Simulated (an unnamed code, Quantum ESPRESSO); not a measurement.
# Conductance against width: vacuum gaps between two Ag(111) faces, part 2 of 4

Wanted: T at the Fermi level along a series, and its decay constant, for vacuum gaps between two Ag(111) faces.

Quantum ESPRESSO 7.5; plane-wave DFT, PBE, GBRV ultrasoft pseudopotentials; cross-check by the unnamed code with PAW datasets.

So far. Step 2 (Ground state, 3.5 Å): The run needed 13 iterations to bring the estimated error under 1e-07 Ry; the largest force on any atom, held or free, is 0.31 eV/Å.

## 3. Transmission with pwcond.x, 3.5 Å

Level of this step: transmission by pwcond, lead and junction from one cell; plane-wave DFT, PBE, GBRV ultrasoft pseudopotentials (Quantum ESPRESSO).

prefixt takes both regions from one run: the lead from 0 to bdl, the scattering region from bdl to bds (units of alat). ikind = 1 puts the same lead on both sides. The program's T_tot counts both spins in a run without spin; the tables below give T per spin.

File j0.cond.in:

```
&inputcond
  outdir = './out'
  prefixt = 'j0.scf'
  tran_file = 'j0.cond.dat'
  bdl = 2.4494897423
  bds = 15.0731521086
  ikind = 1
  ewind = 4.0
  epsproj = 1e-05
  nz1 = 7
  energy0 = 0.4
  denergy = -0.4
/
10
  0.00000000 0.00000000 0.01562500
  0.00000000 0.12500000 0.09375000
  0.00000000 0.25000000 0.09375000
  0.00000000 0.37500000 0.09375000
  0.00000000 0.50000000 0.04687500
  0.12500000 0.25000000 0.09375000
  0.12500000 0.37500000 0.18750000
  0.12500000 0.50000000 0.18750000
  0.25000000 0.50000000 0.09375000
  0.25000000 0.62500000 0.09375000
3
```

Started as:

```sh
OMP_NUM_THREADS=1 mpirun -n 4 pwcond.x -in j0.cond.in > j0.cond.out
```

Output:

```text
[banner, memory and clock lines left out]
Program PWCOND v.7.5 starts

          URL

     ./out/j0.scf.save/

     IMPORTANT: XC functional enforced from input :
     Exchange-correlation= PBE
                           (   1   4   3   4   0   0   0)
     Any further DFT definition will be discarded
     Please, verify this is what you really want

     Reading collected, re-writing distributed wavefunctions

===== INPUT FILE containing all the regions =====

     GEOMETRY:

     lattice parameter (alat)  =       5.5454  a.u.
     the volume                =    2226.0279 (a.u.)^3
     the cross section         =      26.6314 (a.u.)^2
     l of the unit cell        =      15.0732 (alat)
     number of atoms/cell      =           18
     number of atomic types    =            1

     crystal axes: (cart. coord. in units of alat)
               a(1) = (  1.0000  0.0000  0.0000 )
               a(2) = (  0.5000  0.8660  0.0000 )
               a(3) = (  0.0000  0.0000 15.0732 )

   Cartesian axes

     site n.     atom                  positions (alat units)
          1        Ag     tau(  1)=(  0.0000  0.0000 15.0732  )
          2        Ag     tau(  2)=(  0.5000  0.2887  0.8165  )
          3        Ag     tau(  3)=(  1.0000  0.5774  1.6330  )
          4        Ag     tau(  4)=(  0.0000  0.0000  2.4495  )
          5        Ag     tau(  5)=(  0.5000  0.2887  3.2660  )
          6        Ag     tau(  6)=(  1.0000  0.5774  4.0825  )
          7        Ag     tau(  7)=(  0.0000  0.0000  4.8990  )
          8        Ag     tau(  8)=(  0.5000  0.2887  5.7155  )
          9        Ag     tau(  9)=(  1.0000  0.5774  6.5320  )
         10        Ag     tau( 10)=(  0.0000  0.0000  7.7247  )
         11        Ag     tau( 11)=(  0.5000  0.2887  8.5412  )
         12        Ag     tau( 12)=(  1.0000  0.5774  9.3577  )
         13        Ag     tau( 13)=(  0.0000  0.0000 10.1742  )
         14        Ag     tau( 14)=(  0.5000  0.2887 10.9907  )
         15        Ag     tau( 15)=(  1.0000  0.5774 11.8072  )
         16        Ag     tau( 16)=(  0.0000  0.0000 12.6237  )
         17        Ag     tau( 17)=(  0.5000  0.2887 13.4402  )
         18        Ag     tau( 18)=(  1.0000  0.5774 14.2567  )

     nr1s                      =           24
     nr2s                      =           24
     nr3s                      =          360
     nr1sx                     =           24
     nr2sx                     =           24
     nr3sx                     =          360
     nr1                       =           25
     nr2                       =           25
     nr3                       =          384
     nr1x                      =           25
     nr2x                      =           25
     nr3x                      =          384

 _______________________________
  Radii of nonlocal spheres:

     type       ibeta     ang. mom.          radius (alat units)
       Ag         1         0                    0.3125
       Ag         2         0                    0.3125
       Ag         3         1                    0.3125
       Ag         4         1                    0.3125
       Ag         5         2                    0.3125
       Ag         6         2                    0.3125
----- General information -----

--- T calc. with identical leads (ikind=1) ---

     nrx                       =           24
     nry                       =           24
     nz1                       =            7

     energy0               =         4.0E-01
     denergy               =        -4.0E-01
     nenergy               =          3
     ecut2d                =         4.0E+01
     ewind                 =         4.0E+00
     epsproj               =         1.0E-05

     number of k_|| points=   10
                       cryst. coord.
        k(    1) = (   0.0000000   0.0000000), wk =   0.0156250
        k(    2) = (   0.0000000   0.1250000), wk =   0.0937500
        k(    3) = (   0.0000000   0.2500000), wk =   0.0937500
        k(    4) = (   0.0000000   0.3750000), wk =   0.0937500
        k(    5) = (   0.0000000   0.5000000), wk =   0.0468750
        k(    6) = (   0.1250000   0.2500000), wk =   0.0937500
        k(    7) = (   0.1250000   0.3750000), wk =   0.1875000
        k(    8) = (   0.1250000   0.5000000), wk =   0.1875000
        k(    9) = (   0.2500000   0.5000000), wk =   0.0937500
        k(   10) = (   0.2500000   0.6250000), wk =   0.0937500
----- Information about left/right lead -----

     nocros                   =           18
     noins                    =           36
     norb                     =           72
     norbf                    =          288
     nrz                      =           59

      iorb      type   ibeta   ang. mom.   m       position (alat)
        1        1       1        0        1   taunew(   1)=(  0.0000  0.0000  0.0000)
        2        1       2        0        1   taunew(   2)=(  0.0000  0.0000  0.0000)
        3        1       3        1        1   taunew(   3)=(  0.0000  0.0000  0.0000)
        4        1       3        1        2   taunew(   4)=(  0.0000  0.0000  0.0000)
        5        1       3        1        3   taunew(   5)=(  0.0000  0.0000  0.0000)
        6        1       4        1        1   taunew(   6)=(  0.0000  0.0000  0.0000)
        7        1       4        1        2   taunew(   7)=(  0.0000  0.0000  0.0000)
        8        1       4        1        3   taunew(   8)=(  0.0000  0.0000  0.0000)
        9        1       5        2        1   taunew(   9)=(  0.0000  0.0000  0.0000)
       10        1       5        2        2   taunew(  10)=(  0.0000  0.0000  0.0000)
       11        1       5        2        3   taunew(  11)=(  0.0000  0.0000  0.0000)
       12        1       5        2        4   taunew(  12)=(  0.0000  0.0000  0.0000)
       13        1       5        2        5   taunew(  13)=(  0.0000  0.0000  0.0000)
       14        1       6        2        1   taunew(  14)=(  0.0000  0.0000  0.0000)
       15        1       6        2        2   taunew(  15)=(  0.0000  0.0000  0.0000)
       16        1       6        2        3   taunew(  16)=(  0.0000  0.0000  0.0000)
       17        1       6        2        4   taunew(  17)=(  0.0000  0.0000  0.0000)
       18        1       6        2        5   taunew(  18)=(  0.0000  0.0000  0.0000)
       19        1       1        0        1   taunew(  19)=(  0.5000  0.2887  0.8165)
       20        1       2        0        1   taunew(  20)=(  0.5000  0.2887  0.8165)
       21        1       3        1        1   taunew(  21)=(  0.5000  0.2887  0.8165)
       22        1       3        1        2   taunew(  22)=(  0.5000  0.2887  0.8165)
[...]
227        1       5        2        3   taunew( 227)=(  0.0000  0.0000 10.1742)
      228        1       5        2        4   taunew( 228)=(  0.0000  0.0000 10.1742)
      229        1       5        2        5   taunew( 229)=(  0.0000  0.0000 10.1742)
      230        1       6        2        1   taunew( 230)=(  0.0000  0.0000 10.1742)
      231        1       6        2        2   taunew( 231)=(  0.0000  0.0000 10.1742)
      232        1       6        2        3   taunew( 232)=(  0.0000  0.0000 10.1742)
      233        1       6        2        4   taunew( 233)=(  0.0000  0.0000 10.1742)
      234        1       6        2        5   taunew( 234)=(  0.0000  0.0000 10.1742)
      235        1       1        0        1   taunew( 235)=(  0.5000  0.2887 10.9907)
      236        1       2        0        1   taunew( 236)=(  0.5000  0.2887 10.9907)
      237        1       3        1        1   taunew( 237)=(  0.5000  0.2887 10.9907)
      238        1       3        1        2   taunew( 238)=(  0.5000  0.2887 10.9907)
      239        1       3        1        3   taunew( 239)=(  0.5000  0.2887 10.9907)
      240        1       4        1        1   taunew( 240)=(  0.5000  0.2887 10.9907)
      241        1       4        1        2   taunew( 241)=(  0.5000  0.2887 10.9907)
      242        1       4        1        3   taunew( 242)=(  0.5000  0.2887 10.9907)
      243        1       5        2        1   taunew( 243)=(  0.5000  0.2887 10.9907)
      244        1       5        2        2   taunew( 244)=(  0.5000  0.2887 10.9907)
      245        1       5        2        3   taunew( 245)=(  0.5000  0.2887 10.9907)
      246        1       5        2        4   taunew( 246)=(  0.5000  0.2887 10.9907)
      247        1       5        2        5   taunew( 247)=(  0.5000  0.2887 10.9907)
      248        1       6        2        1   taunew( 248)=(  0.5000  0.2887 10.9907)
      249        1       6        2        2   taunew( 249)=(  0.5000  0.2887 10.9907)
      250        1       6        2        3   taunew( 250)=(  0.5000  0.2887 10.9907)
      251        1       6        2        4   taunew( 251)=(  0.5000  0.2887 10.9907)
      252        1       6        2        5   taunew( 252)=(  0.5000  0.2887 10.9907)
      253        1       1        0        1   taunew( 253)=(  1.0000  0.5774 11.8072)
      254        1       2        0        1   taunew( 254)=(  1.0000  0.5774 11.8072)
      255        1       3        1        1   taunew( 255)=(  1.0000  0.5774 11.8072)
      256        1       3        1        2   taunew( 256)=(  1.0000  0.5774 11.8072)
      257        1       3        1        3   taunew( 257)=(  1.0000  0.5774 11.8072)
      258        1       4        1        1   taunew( 258)=(  1.0000  0.5774 11.8072)
      259        1       4        1        2   taunew( 259)=(  1.0000  0.5774 11.8072)
      260        1       4        1        3   taunew( 260)=(  1.0000  0.5774 11.8072)
      261        1       5        2        1   taunew( 261)=(  1.0000  0.5774 11.8072)
      262        1       5        2        2   taunew( 262)=(  1.0000  0.5774 11.8072)
      263        1       5        2        3   taunew( 263)=(  1.0000  0.5774 11.8072)
      264        1       5        2        4   taunew( 264)=(  1.0000  0.5774 11.8072)
      265        1       5        2        5   taunew( 265)=(  1.0000  0.5774 11.8072)
      266        1       6        2        1   taunew( 266)=(  1.0000  0.5774 11.8072)
      267        1       6        2        2   taunew( 267)=(  1.0000  0.5774 11.8072)
      268        1       6        2        3   taunew( 268)=(  1.0000  0.5774 11.8072)
      269        1       6        2        4   taunew( 269)=(  1.0000  0.5774 11.8072)
      270        1       6        2        5   taunew( 270)=(  1.0000  0.5774 11.8072)
      271        1       1        0        1   taunew( 271)=(  0.0000  0.0000 12.6237)
      272        1       2        0        1   taunew( 272)=(  0.0000  0.0000 12.6237)
      273        1       3        1        1   taunew( 273)=(  0.0000  0.0000 12.6237)
      274        1       3        1        2   taunew( 274)=(  0.0000  0.0000 12.6237)
      275        1       3        1        3   taunew( 275)=(  0.0000  0.0000 12.6237)
      276        1       4        1        1   taunew( 276)=(  0.0000  0.0000 12.6237)
      277        1       4        1        2   taunew( 277)=(  0.0000  0.0000 12.6237)
      278        1       4        1        3   taunew( 278)=(  0.0000  0.0000 12.6237)
      279        1       5        2        1   taunew( 279)=(  0.0000  0.0000 12.6237)
      280        1       5        2        2   taunew( 280)=(  0.0000  0.0000 12.6237)
      281        1       5        2        3   taunew( 281)=(  0.0000  0.0000 12.6237)
      282        1       5        2        4   taunew( 282)=(  0.0000  0.0000 12.6237)
      283        1       5        2        5   taunew( 283)=(  0.0000  0.0000 12.6237)
      284        1       6        2        1   taunew( 284)=(  0.0000  0.0000 12.6237)
      285        1       6        2        2   taunew( 285)=(  0.0000  0.0000 12.6237)
      286        1       6        2        3   taunew( 286)=(  0.0000  0.0000 12.6237)
      287        1       6        2        4   taunew( 287)=(  0.0000  0.0000 12.6237)
      288        1       6        2        5   taunew( 288)=(  0.0000  0.0000 12.6237)
 ngper, shell number =           85          11
 ngper, n2d =           85          80
---  E-Ef =    0.4000000  k =    0.0000000   0.0000000
---  ie =          1  ik =          1
 Nchannels of the left tip =            0
 Right moving states:
   k1(2pi/a)   k2(2pi/a)   E-Ef (eV)
 Left moving states:
   k1(2pi/a)   k2(2pi/a)   E-Ef (eV)

 to transmit
          E-Ef(ev), T =    0.4000000   0.0000000
---  E-Ef =    0.0000000  k =    0.0000000   0.0000000
---  ie =          2  ik =          1
 Nchannels of the left tip =            0
 Right moving states:
   k1(2pi/a)   k2(2pi/a)   E-Ef (eV)
 Left moving states:
   k1(2pi/a)   k2(2pi/a)   E-Ef (eV)

 to transmit
          E-Ef(ev), T =    0.0000000   0.0000000
---  E-Ef =   -0.4000000  k =    0.0000000   0.0000000
---  ie =          3  ik =          1
 Nchannels of the left tip =            1
 Right moving states:
   k1(2pi/a)   k2(2pi/a)   E-Ef (eV)
   0.4415197  -0.0000019  -0.4000000
 Left moving states:
   k1(2pi/a)   k2(2pi/a)   E-Ef (eV)
  -0.4415198  -0.0000019  -0.4000000

 to transmit
 Band j to band i transmissions and reflections:
    j         i     |T_ij|^2    |R_ij|^2

    1 -->     1     0.99853     0.00147
   Total T_j, R_j =    0.99853  0.00147

E-Ef(ev), T(x2 spins) =   -0.4000000   1.9970571
 ngper, shell number =           85          45
 ngper, n2d =           85          85
[... further energies and points left out ...]
---  E-Ef =    0.4000000  k =    0.2500000   0.6250000
---  ie =          1  ik =         10
 Nchannels of the left tip =            0
 Right moving states:
   k1(2pi/a)   k2(2pi/a)   E-Ef (eV)
 Left moving states:
   k1(2pi/a)   k2(2pi/a)   E-Ef (eV)

 to transmit
          E-Ef(ev), T =    0.4000000   0.0000000
---  E-Ef =    0.0000000  k =    0.2500000   0.6250000
---  ie =          2  ik =         10
 Nchannels of the left tip =            0
 Right moving states:
   k1(2pi/a)   k2(2pi/a)   E-Ef (eV)
 Left moving states:
   k1(2pi/a)   k2(2pi/a)   E-Ef (eV)

 to transmit
          E-Ef(ev), T =    0.0000000   0.0000000
---  E-Ef =   -0.4000000  k =    0.2500000   0.6250000
---  ie =          3  ik =         10
 Nchannels of the left tip =            0
 Right moving states:
   k1(2pi/a)   k2(2pi/a)   E-Ef (eV)
 Left moving states:
   k1(2pi/a)   k2(2pi/a)   E-Ef (eV)

 to transmit
          E-Ef(ev), T =   -0.4000000   0.0000000
   T_tot     0.40000      0.10346E+01
   T_tot     0.00000      0.87523E+00
   T_tot    -0.40000      0.79403E+00

Note: The following floating-point exceptions are signalling: IEEE_UNDERFLOW_FLAG
Note: The following floating-point exceptions are signalling: IEEE_UNDERFLOW_FLAG
Note: The following floating-point exceptions are signalling: IEEE_UNDERFLOW_FLAG
Note: The following floating-point exceptions are signalling: IEEE_UNDERFLOW_FLAG
```

Read from the output:

```
lead channels at the Fermi level, one spin : 0.8906
transmission at the Fermi level, one spin  : 0.4376
conductance                                : 0.4376 G₀
```

Per spin; mean over the k mesh across the current. Open channels, zone mean against energy, zero at the Fermi level:

| energy (eV) | open channels, zone mean |
| --- | --- |
| -0.400 | 0.859 |
| 0.000 | 0.891 |
| 0.400 | 0.891 |

Per spin; mean over the k mesh across the current. The transmission, zone mean by energy, zero at the Fermi level:

| energy (eV) | transmission, zone mean |
| --- | --- |
| -0.400 | 0.397 |
| 0.000 | 0.438 |
| 0.400 | 0.517 |

At 0.000 eV; k in fractions of b1, b2. Transmission by k point:

| k1 | k2 | weight | t | channels |
| --- | --- | --- | --- | --- |
| 0 | 0 | 0.01562 | 0 | 0 |
| 0 | 0.125 | 0.09375 | 0.9396 | 1 |
| 0 | 0.25 | 0.09375 | 0.7189 | 1 |
| 0 | 0.375 | 0.09375 | 0.5671 | 1 |
| 0 | 0.5 | 0.04688 | 0.06466 | 1 |
| 0.125 | 0.25 | 0.09375 | 0.7703 | 1 |
| 0.125 | 0.375 | 0.1875 | 0.6202 | 1 |
| 0.125 | 0.5 | 0.1875 | 0.1069 | 1 |
| 0.25 | 0.5 | 0.09375 | 0.1857 | 1 |
| 0.25 | 0.625 | 0.09375 | 0 | 0 |

(Continued in part 3 of 4.)

[Logs are printed without paths, hosts, clocks, repeated set-up lines and the standing remarks that a program may print on its own settings, such as how far it seeks lower states.]

[Hosts, paths, dates, database ids (printed as entryN), source tags and the programs' standing remarks are cut or masked in the printed files.]

[Maps of the electrostatic potential energy from the unnamed code leave out the sawtooth potential of an applied field or a dipole correction, so their vacuum need not be flat; planar profiles and work functions include it.]
